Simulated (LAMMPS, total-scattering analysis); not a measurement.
# Bridging oxygens and Qⁿ classes in the glass 27 SiO₂ – 23 Al₂O₃ – 50 Li₂O, counted from composition

## What is wanted

A lithium-rich aluminosilicate glass is of interest as an ion conductor, but each oxygen that ends a link instead of bridging two tetrahedra loosens the framework that must hold it together. Before any simulation or spectrum is paid for, the composition should say how many oxygens can bridge, how connected the network is, and how the tetrahedra divide into classes Qⁿ, where n is the number of bridging corners. A melt-quench simulation then serves as the check.

## The model

Silicon and aluminium are both taken as network formers, each bound to four oxygens. With $T$ formers there are $4T$ former–oxygen bonds. Every oxygen is assumed to bind either two formers (bridging, BO) or one (non-bridging, NBO):

$$N_{BO}+N_{NBO}=N_O,\qquad 2N_{BO}+N_{NBO}=4T .$$

Hence

$$N_{NBO}=2N_O-4T,\qquad \bar n=4-\frac{N_{NBO}}{T},$$

where $\bar n$ is the mean number of bridges a tetrahedron. Lithium enters only through the oxygen it brings. The charge compensation of AlO₄ needs no separate term, because Al₂O₃ brings less oxygen per former than SiO₂ does.

The mean does not fix the spread over classes. Two further assumptions bracket plausible behaviour. If each corner bridges independently with probability $p=\bar n/4$,

$$Q^n_{rand}=\binom{4}{n}p^n(1-p)^{4-n}.$$

If the non-bridging oxygens avoid each other, only the two classes next to $\bar n$ occur. For $3\le\bar n\le4$ this gives $Q^4_{bin}=\bar n-3$, with all other tetrahedra in Q³.

| quantity | symbol | value | unit | origin |
| --- | --- | --- | --- | --- |
| atoms of Si in the cell | $N_{Si}$ | 46 | – | from the composition of the simulated cell |
| atoms of Al in the cell | $N_{Al}$ | 80 | – | from the composition of the simulated cell |
| atoms of O in the cell | $N_{O}$ | 299 | – | from the composition of the simulated cell |
| share of free oxygens | $f_0$ | 0.80 | % | computed [1] |
| share of oxygens with three formers | $f_3$ | 2.5 | % | computed [1] |

[1] Computed: LAMMPS, classical molecular dynamics, Morse and Coulomb pair potential with partial charges (Pedone and co-workers, 2006).

## Working

**Oxygens and bridges.** The number of formers is

$$T=N_{Si}+N_{Al}=46+80=126.0,$$

so that

$$N_{NBO}=2\times299-4\times126.0=94.00 .$$

This leaves $299-94.00=205.0$ bridging oxygens in the cell. The non-bridging share is

$$f_{NBO}=100\times\frac{94.00}{299}=31.4\ \%,$$

and the connectivity follows from

$$\frac{N_{NBO}}{T}=\frac{94.00}{126.0}=0.746,\qquad \bar n=4-0.746=3.25 .$$

**Classes.** The bridging probability is $p=3.25/4=0.812$. The two models give

$$Q^4_{rand}=100\times0.812^4=43.5\ \%,\qquad Q^4_{bin}=100\times(3.25-3)=25.0\ \% .$$

In the random model $Q^3/Q^4=4(1-p)/p$, which equals one at $p=0.8$. Here $p$ is slightly larger, so Q³ should be slightly less common than Q⁴.

**Rigidity.** An atom with $r\ge2$ bonds carries $r/2$ stretching and $2r-3$ angular constraints: 7 for a former, 2 for a bridging oxygen. A non-bridging oxygen has no angle of its own and carries only ½. Per network atom,

$$n_c=\frac{7\times126.0+2\times205.0+94.00/2}{126.0+299}=\frac{1292+47}{425.0}=3.15 .$$

This lies just above the rigidity threshold of 3, but the verdict is not safe. The angle at a bridging oxygen is soft in silicate networks. Dropping that constraint removes $205.0/425.0$, about 0.5 an atom, and puts the network below the threshold. Lithium's constraints are also left out.

**Defects.** Some oxygens may bind no former ($N_0$) or three ($N_3$, triclusters). The bond count then becomes

$$N_1+2N_0-N_3=2N_O-4T .$$

With the simulated shares of these defects,

$$f_1'=f_{NBO}-2f_0+f_3=31.4-2\times0.80+2.5=32.3\ \% .$$

This step takes input from the simulation, so it is a check of the bookkeeping and not a prediction from composition.

| step | symbol | value | unit |
| --- | --- | --- | --- |
| network formers | $T$ | 126.0 | – |
| non-bridging oxygens | $N_{NBO}$ | 94.00 | – |
| share of the oxygens that are non-bridging | $f_{NBO}$ | 31.4 | % |
| non-bridging oxygens a tetrahedron | $NBO/T$ | 0.746 | – |
| mean number of bridges a tetrahedron | $\bar n$ | 3.25 | – |
| probability that a corner bridges | $p$ | 0.812 | – |
| share of Q4, random model | $Q^4_{rand}$ | 43.5 | % |
| share of Q4, two-class model | $Q^4_{bin}$ | 25.0 | % |
| constraints an atom of the network (formers and oxygens): 7 a tetrahedral atom, 2 a bridging, ½ a non-bridging oxygen | $n_c$ | 3.15 | – |
| non-bridging share allowed for free oxygens and triclusters | $f_1'$ | 32.3 | % |

## Check against the simulated glass

The reference is classical molecular dynamics with a fitted pair potential. It is neither an electronic-structure calculation nor a measurement. Bonds are counted within cutoffs at the first minimum of each pair function.

Oxygens by number of formers bound, simulated glass (computed: LAMMPS, classical molecular dynamics, Morse and Coulomb pair potential with partial charges (Pedone and co-workers, 2006)):

| formers bound | share (%) |
| --- | --- |
| 0 | 0.800 |
| 1 | 31.6 |
| 2 | 65.1 |
| 3 or more | 2.50 |

Qⁿ classes over all tetrahedra, simulated glass (computed: LAMMPS, classical molecular dynamics, Morse and Coulomb pair potential with partial charges (Pedone and co-workers, 2006)):

| n | share (%) |
| --- | --- |
| 0 | 0 |
| 1 | 3.25 |
| 2 | 12.8 |
| 3 | 40.6 |
| 4 | 43.3 |

| quantity | estimate | reference | unit | estimate less reference |
| --- | --- | --- | --- | --- |
| share of non-bridging oxygens | 31.4 | 31.6 (a) | % | −0.20 |
| the same with free oxygens and triclusters counted | 32.3 | 31.6 (a) | % | +0.70 |
| mean number of bridges | 3.25 | 3.24 (a) | – | +0.010 |
| share of Q4, random model | 43.5 | 43.3 (a) | % | +0.20 |
| share of Q4, two-class model | 25.0 | 43.3 (a) | % | −18.3 |

(a) Full calculation, as in [1].

The non-bridging share agrees to less than one oxygen atom in the cell, and $\bar n$ agrees within rounding. Part of this is cancellation. Free oxygens and triclusters together raise the expected share by 0.9 points. The 0.70 points by which the corrected count then overshoots correspond to about two extra former–oxygen bonds in the cell. Since the bond count is an identity, these imply a mean former coordination slightly above four. The test therefore confirms near-fourfold coordination in the simulated glass, and little else.

For the bridging oxygens themselves the count is less exact. It gives $100-31.4=68.6\ \%$, while 65.1 % of the simulated oxygens bind exactly two formers. Most of the difference is the triclusters, and most of the rest is the free oxygens.

The random model reproduces the total Q⁴ share closely, and Q³ is slightly rarer than Q⁴, as expected. The two-class model is 18.3 points too low. At fixed $\bar n$, each Q² tetrahedron must be balanced by one extra Q⁴, and each Q¹ by two. The simulated Q² and Q¹ shares thus add about 19 points to Q⁴, which accounts for the miss given the small difference in $\bar n$.

## Answer and doubt

About 69 % of the oxygens can bridge, and a tetrahedron has on average 3.25 bridges. The simulation bears out the mean number of bridges closely, and the bridging share to within a few points. Its total spread over classes is close to the binomial law, with a little over two fifths of the tetrahedra in Q⁴, although silicon and aluminium do not share the non-bridging oxygens evenly.

The averages are the safer part. In the simulation a few per cent of the aluminium atoms have a fifth oxygen neighbour, which lowers the non-bridging share by only about 1 point.

The class shares are less certain for a real glass, and two effects oppose each other. Simulated quenches are very fast and freeze in the disorder of a hot melt; slower cooling could narrow the spread and lower Q⁴. A stronger preference of non-bridging oxygens for silicon would raise it. If all of them sat on silicon, every aluminium would be Q⁴, and these alone make up $80/126.0$, nearly two thirds, of the tetrahedra. The full calculation lies part of the way there: a silicon tetrahedron carries more than twice as many non-bridging oxygens as an aluminium one. The corners are therefore not alike, and the good match of the binomial law for the total Q⁴ share does not show that they are.

To do better, the classes should be modelled for silicon and aluminium separately, and the simulated ones followed over several cooling rates. On a real sample, aluminium NMR would give the coordination, and silicon and oxygen NMR would constrain the classes and the bridging share. Such a lithium-rich melt may crystallise readily, so glass formation must be confirmed first.

## Where the count holds

- **Composition:** the count requires $2T\le N_O\le4T$. Below this range there is too little oxygen for fourfold formers with at most two formers per oxygen, so fourfold coordination then requires triclusters. Above it, free oxygens are unavoidable. The expression for $Q^4_{bin}$ needs $\bar n\ge3$.
- **Temperature and pressure:** the count suits the glass at ordinary pressure. In a hot melt defects become more common, and under compression five- and sixfold formers appear; the actual mean coordination must then replace four.
- **Order:** a single binomial law cannot describe silicon and aluminium separately when they differ in their share of non-bridging oxygens, as they do here, even if the total agrees. If the glass crystallises, the structure of each phase sets the classes.

Measured cost of a run of the study that this comes from (LAMMPS, dynamics of 19618 steps in all, Li174Al80Si46O299, 599 atoms): 64 s on 1 thread of Arm Neoverse V1, shared host.
